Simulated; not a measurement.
# Quasiparticle gap of MgI2/MgI2 (1T bilayer)

Aim: the quasiparticle gap of MgI2/MgI2 (1T bilayer), starting from PBE.

Main program and level: unnamed code; PBE, then G0W0 on it, plane waves, PAW.

This is a report of a sequence of runs, with most program output left out.

**1. Set-up**

The cell holds 6 atoms: 2 Mg and 4 I. Cell: a = 4.210 Å, b = 4.210 Å, c = 47.000 Å, α = 90.0°, β = 90.0°, γ = 120.0°. It derives from I2Mg1. Regions: layer 1 (MgI2), 3 atoms (1 Mg and 2 I); layer 2 (MgI2), 3 atoms (1 Mg and 2 I). Vacuum lies along c.

The start is a generated structure, not a measured one. At the settings of the band run the largest force is still 0.10 eV/Å. Spin-orbit coupling is left out unless a step names it. The default PAW set here is soft_2. Its files were made with PBE. The Coulomb interaction is cut off across the vacuum.

**2. Relaxing the structure**

A relaxation at this level of theory: leftover forces would pass straight into the levels.

This step: DFT, PBE-D3(BJ), plane waves, PAW.

input.yaml reads:

```yaml
crystal:
  lattice:
    - [4.21, 0.0, 0.0]
    - [-2.105, 3.6459669499, 0.0]
    - [0.0, 0.0, 47.0]
  atoms:
    - { symbol: Mg, position: [0.0, 0.0, 0.4304255319] }
    - { symbol: I, position: [0.3333333333, 0.6666666667, 0.4659574468] }
    - { symbol: I, position: [0.6666666667, 0.3333333333, 0.3948936171] }
    - { symbol: Mg, position: [0.6666666667, 0.3333333333, 0.5695744681] }
    - { symbol: I, position: [0.3333333333, 0.6666666667, 0.6051063829] }
    - { symbol: I, position: [0.0, 0.0, 0.5340425532] }
  periodic: [true, true, false]
kpoints:
  mp_grid: { grid: [6, 6, 1] }
hamiltonian:
  xc: pbe
  dispersion: d3bj
scf:
  occupations: { method: fermi_dirac, width: 0.02 }
relax:
  f_tol: 0.01
  max_steps: 100
  cell: {}
output:
  write_density: true
  write_potential: true
  elf: true
  volumetric_format: npy
```

Run with:

```
dft run input.yaml --threads 4 --pin off --max-ram 17510MiB --backend cpu --events-out ev --progress --plain --runs-dir out
```

Elapsed: 42 s, on 4 threads of Arm Neoverse V1, shared host; peak memory 1.2 GiB.

Relaxation path:

| step | energy less that of the first step (eV) | largest force component (eV/Å) | volume (Å³) |
| --- | --- | --- | --- |
| 1 | 0.0000 | 0.2252 | 721.43 |
| 2 | -0.0280 | 0.1763 | 711.60 |
| 3 | -0.0400 | 0.0747 | 706.94 |
| 4 | -0.0476 | 0.0166 | 695.59 |
| 5 | -0.0479 | 0.0064 | 693.85 |
| 6* | -0.0472 | 0.0064 | 693.85 |

Relaxation steps marked * repeat the geometry before them on a plane-wave basis chosen anew for their cell, so energy and pressure can jump there.

The run keeps the 6 symmetry operations that it works with, so distortions that break them were not tested.

| cell as run | before | after | change |
| --- | --- | --- | --- |
| a (Å) | 4.210 | 4.129 | -1.9 % |
| b (Å) | 4.210 | 4.129 | -1.9 % |

The atoms that moved most (Å, along periodic axes as changes of fractional coordinates times the final cell, across vacuum about the mean position):

| atom | dx | dy | dz | length |
| --- | --- | --- | --- | --- |
| I5 | 0.000 | 0.000 | 0.163 | 0.163 |
| I3 | 0.000 | 0.000 | -0.163 | 0.163 |
| Mg1 | 0.000 | 0.000 | -0.153 | 0.153 |
| Mg4 | 0.000 | 0.000 | 0.152 | 0.152 |
| I6 | 0.000 | 0.000 | 0.146 | 0.146 |
| I2 | 0.000 | 0.000 | -0.146 | 0.146 |

The relaxed structure:

```xyz
6
Lattice="4.1288 0.0000 0.0000 -2.0644 3.5756 0.0000 0.0000 0.0000 47.0000" Properties=species:S:1:pos:R:3
Mg    0.0000    0.0000   20.0774
I     0.0000    2.3837   21.7542
I     2.0644    1.1919   18.3975
Mg    2.0644    1.1919   26.9225
I     0.0000    2.3837   28.6026
I     0.0000    0.0000   25.2459
```

**3. Bands along the symmetry lines**

The cheap functional maps the bands first; the places of the edges decide which points the dearer methods must see.

This step: DFT, PBE, plane waves, PAW.

The cell differs from the one that the last finished run ended in (c 47.000 → 43.600 Å).

input.yaml reads:

```yaml
crystal:
  lattice:
    - [4.1287612914, 0.0, 0.0]
    - [-2.0643806457, 3.5756121646, 0.0]
    - [0.0, 0.0, 43.6]
  atoms:
    - { symbol: Mg, position: [0.0, 0.0, 0.4214988166] }
    - { symbol: I, position: [0.3333333333, 0.6666666667, 0.4599594424] }
    - { symbol: I, position: [0.6666666667, 0.3333333333, 0.382969113] }
    - { symbol: Mg, position: [0.6666666667, 0.3333333333, 0.5784963122] }
    - { symbol: I, position: [0.3333333333, 0.6666666667, 0.617030887] }
    - { symbol: I, position: [0.0, 0.0, 0.5400439297] }
  periodic: [true, true, false]
kpoints:
  mp_grid: { grid: [6, 6, 1] }
  band_path:
    path:
      - [0, 0, 0]
      - [0.5, 0, 0]
      - [0.3333333333333, 0.3333333333333, 0]
      - [0, 0, 0]
    npoints: 10
hamiltonian:
  xc: pbe
scf:
  occupations: { method: fermi_dirac, width: 0.02 }
  n_extra_bands: 6
output:
  eigenvalues: true
  forces: true
  stress: true
  write_density: true
  write_potential: true
  elf: true
  volumetric_format: npy
```

It took 22 s on 4 threads; peak memory 1.4 GiB.

Numbers from this step:

```
filled bands                    : 44
gap                             : 3.545 eV
valence top at                  : Γ
conduction bottom at            : M
least direct gap                : 3.956 eV
cell height                     : 43.6 Å
thickness between outer atoms   : 10.21 Å
ionisation potential (top face) : 6.329 eV
electron affinity (top face)    : 2.784 eV
```

The gap is indirect, with the least direct gap 0.41 eV higher.

The electronic bands at the labelled points (eV, zero at the top of the highest nominally filled band):

| point | band 41 | band 42 | band 43 | band 44 | band 45 | band 46 | band 47 | band 48 |
| --- | --- | --- | --- | --- | --- | --- | --- | --- |
| Γ | -0.05 | -0.05 | 0.00 | 0.00 | 3.96 | 4.44 | 4.90 | 4.96 |
| halfway | -0.75 | -0.35 | -0.30 | -0.19 | 4.46 | 4.57 | 5.45 | 5.66 |
| M | -0.87 | -0.66 | -0.57 | -0.44 | 3.54 | 3.69 | 5.27 | 5.36 |
| halfway | -1.00 | -0.87 | -0.72 | -0.60 | 4.10 | 4.24 | 5.96 | 6.05 |
| K | -1.03 | -0.85 | -0.84 | -0.67 | 4.35 | 4.41 | 6.06 | 6.34 |
| halfway | -0.81 | -0.74 | -0.52 | -0.29 | 4.74 | 4.87 | 5.95 | 5.96 |
| Γ | -0.05 | -0.05 | 0.00 | 0.00 | 3.96 | 4.44 | 4.90 | 4.96 |

ELF in the ca plane at fractional y = 0.000, with atoms of Mg and I within 0.2 Å of it. It is the smooth field of the valence electrons, not physical close to the nuclei.

Ten even steps from '0' (0.00) to '9' (0.78), each cell a mean:
```
00000000000000000000110444301100005997324786
00000000000000000112331122113321003898767885
00000000000000002356775200267764201599889973
00000000000000125789998422589998510157888741
00000000000000146899998522589999730012233211
00000000000000247999998522589999830000111111
00000000000000136899998522589998620024566421
00000000000000013578887311478886300379999862
00000000000000001234553111135542102799878984
00000000000000000001120244202110004997546885
00000000000000000000000433400000006996344786
```
Columns run along c (16.0 Å, from fractional 0.22 to 0.59 of the cell), rows up along a (4.1 Å). Atoms in or near the plane, at fractional coordinates: Mg at (0.42, 0.00), I at (0.54, 0.00).

Electrostatic potential energy in the ca plane at fractional y = 0.000, with atoms of Mg and I within 0.2 Å of it. With pseudopotentials it is smooth inside the atoms' cores, unlike the true potential.

Values in eV, 6 rows by 16 columns, each cell a mean:
```
  0   0   0   0   0   0  -1  -3 -19 -21  -4  -1  -2 -16 -14  -9
  0   0   0   0   0   0  -1  -4  -7  -8  -4  -2  -1  -7 -12  -5
  0   0   0   0   0   0  -3  -7  -3  -3  -7  -4  -1  -1  -2  -6
  0   0   0   0   0   0  -3  -6  -4  -3  -6  -3  -1  -2  -3  -5
  0   0   0   0   0   0  -1  -3 -10 -11  -4  -1  -1 -11 -17  -5
  0   0   0   0   0   0  -1  -4 -21 -23  -5  -1  -2 -16  -9 -10
```
Columns run along c (16.0 Å, from fractional 0.22 to 0.59 of the cell; values clipped at the 3rd and 97th percentile), rows up along a (4.1 Å). Atoms in or near the plane, at fractional coordinates: Mg at (0.42, 0.00), I at (0.54, 0.00).

**4. The quasiparticle correction**

G0W0 replaces the xc potential by the self-energy, built once from these orbitals. Only a window of levels is corrected, while the sums run over the empty bands that the input names.

This step: G0W0 on PBE, plane waves, PAW.

input.yaml, the sections that differ from step 3:

```yaml
kpoints:
  mp_grid: { grid: [3, 3, 1] }
scf:
  occupations: { method: fixed }
  convergence: { dr2_threshold: 1.0e-10 }
gw:
  n_empty_bands: 949
  ecut_chi: 75.0
  qp_bands: [v2, c2]
  qp_kpoints: band_edges
  screening: { model: contour_deformation }
# crystal, hamiltonian: as in step 3
# output: removed
```

Elapsed: 12 min, on 4 threads; peak memory 13 GiB.

Numbers from this step:

```yaml
bands_summed: 993
plane_waves_in_the_screening_matrix: 895
q_points_in_the_mesh: 9
g0w0_gap_on_the_mesh: 5.698 eV
k_of_the_valence_top: 0, 0, 0
k_of_the_conduction_bottom: 0, 0, 0
starting_gap_on_the_mesh: 3.943 eV
z_at_the_valence_top: 0.7866
z_at_the_conduction_bottom: 0.8177
least_direct_g0w0_gap_on_the_computed_points: 5.698 eV
```

The gap on the mesh goes from 3.94 eV to 5.70 eV, a correction of +1.75 eV. Between the two edge states, bare exchange in place of the xc potential would open the gap by 6.93 eV, and correlation takes back 5.18 eV. The start differs from the 3.54 eV found before because this mesh misses an edge.

Limits: finite bands, cutoff and mesh; coarse mesh for a sheet; no spin-orbit coupling. v1 is the top filled band, c1 the lowest empty one. The levels before and after the correction (eV, zero at the valence-band top of each column):

|  | conduction bottom | valence top |
| --- | --- | --- |
| Kohn-Sham | 3.94 | 0.00 |
| G0W0 | 5.70 | 0.00 |

|  | level | occupation | energy (eV) |
| --- | --- | --- | --- |
| Kohn-Sham | Γ v2-v1 | 2 | 0.000 |
| Kohn-Sham | Γ c1 | 0 | 3.943 |
| Kohn-Sham | Γ c2 | 0 | 4.431 |
| G0W0 | Γ v2-v1 | 2 | 0.000 |
| G0W0 | Γ c1 | 0 | 5.698 |
| G0W0 | Γ c2 | 0 | 6.293 |

How the two edges are built up, in eV (the quasiparticle level is the starting level plus Σx plus Σc less Vxc):

| run | edge | start | Σx | Σc | Vxc | Z | QP |
| --- | --- | --- | --- | --- | --- | --- | --- |
| G0W0 | valence top | -6.29 | -17.94 | 1.77 | -15.08 | 0.79 | -7.39 |
| G0W0 | conduction bottom | -2.35 | -6.79 | -3.41 | -10.86 | 0.82 | -1.69 |

**5. Spin-orbit coupling**

Spin-orbit coupling can split or shift the edges; a non-collinear run measures by how much.

This step: DFT, PBE with spin-orbit coupling, plane waves, PAW.

input.yaml, the sections that differ from step 4:

```yaml
kpoints:
  mp_grid: { grid: [6, 6, 1] }
  band_path:
    path: [[0.0, 0.0, 0.0], [0.5, 0.0, 0.0], [0.3333333333, 0.3333333333, 0.0]]
    npoints: 1
scf:
  occupations: { method: fixed }
  n_extra_bands: 12
magnetization:
  noncollinear: true
  spin_orbit: true
output:
  eigenvalues: true
  forces: true
  stress: true
  write_density: true
  write_potential: true
  elf: true
  volumetric_format: npy
# crystal, hamiltonian: as in step 4
# gw: removed
```

It took 95 s on 4 threads; peak memory 4.1 GiB.

Numbers from this step:

| Item | Value |
| --- | --- |
| gap | 3.189 eV |
| valence top at | Γ |
| conduction bottom at | M |
| least direct gap | 3.602 eV |
| cell height | 43.6 Å |
| thickness between outer atoms | 10.21 Å |
| ionisation potential (top face) | 5.964 eV |
| electron affinity (top face) | 2.774 eV |

The gap stands −0.36 eV against PBE.

With spin-orbit coupling the PBE gap goes from 3.545 eV to 3.189 eV, a change of −0.356 eV, read at the same corners and edge points and on the mesh. Added to the G0W0 gap, 5.698 eV, it gives 5.342 eV.

**6. Results**

| Item | Value |
| --- | --- |
| PBE gap | 3.54 eV, indirect |
| G0W0 gap on the mesh | 5.70 eV, from k = Γ to k = Γ |
| with the spin-orbit change | 5.34 eV |
| GW settings | 3×3×1 mesh, 949 empty bands, screening to 75 eV |
| known limits | not at the basis limit; coarse mesh for a sheet |

**Reading.** The starting gap on the GW mesh lies 0.40 eV above that of the first step, which used other files or more points, so the gap over the zone is lower by roughly that much. The correction moves the gap on the mesh from 3.94 eV to 5.70 eV (+1.75 eV): the valence edge shifts by −1.10 eV and the conduction edge by +0.66 eV on the run's own scale; in a sheet such absolute shifts are far from their band limit. Z is 0.79 and 0.82 at the edges, as usual for well-defined quasiparticles. The GW step took 12 min, about 33 times the 22 s of the PBE step. The run is at finite bands, cutoff and mesh; with a second rung (427 bands and 41 eV gave 5.51 eV, 993 bands and 75 eV 5.70 eV), a line in one over the bands estimates the limit at 5.84 eV on this mesh. The mesh in the plane is coarse for a sheet; gap and any exciton binding can still move on denser ones.

[Paths, hosts, dates, memory and timing lines, banners, echoed tables and standing remarks are left out of the program output.]

[Logs are printed without paths, hosts, clocks, repeated set-up lines and the standing remarks that a program may print on its own settings, such as how far it seeks lower states.]

[Runs of the session that timed out or met a known fault of the program may be left out.]

[Cells called generated may have been cut or substituted from an entry of the Crystallography Open Database or the Materials Project.]

[Hosts, paths, dates, database ids (printed as entryN), source tags and the programs' standing remarks are cut or masked in the printed files.]
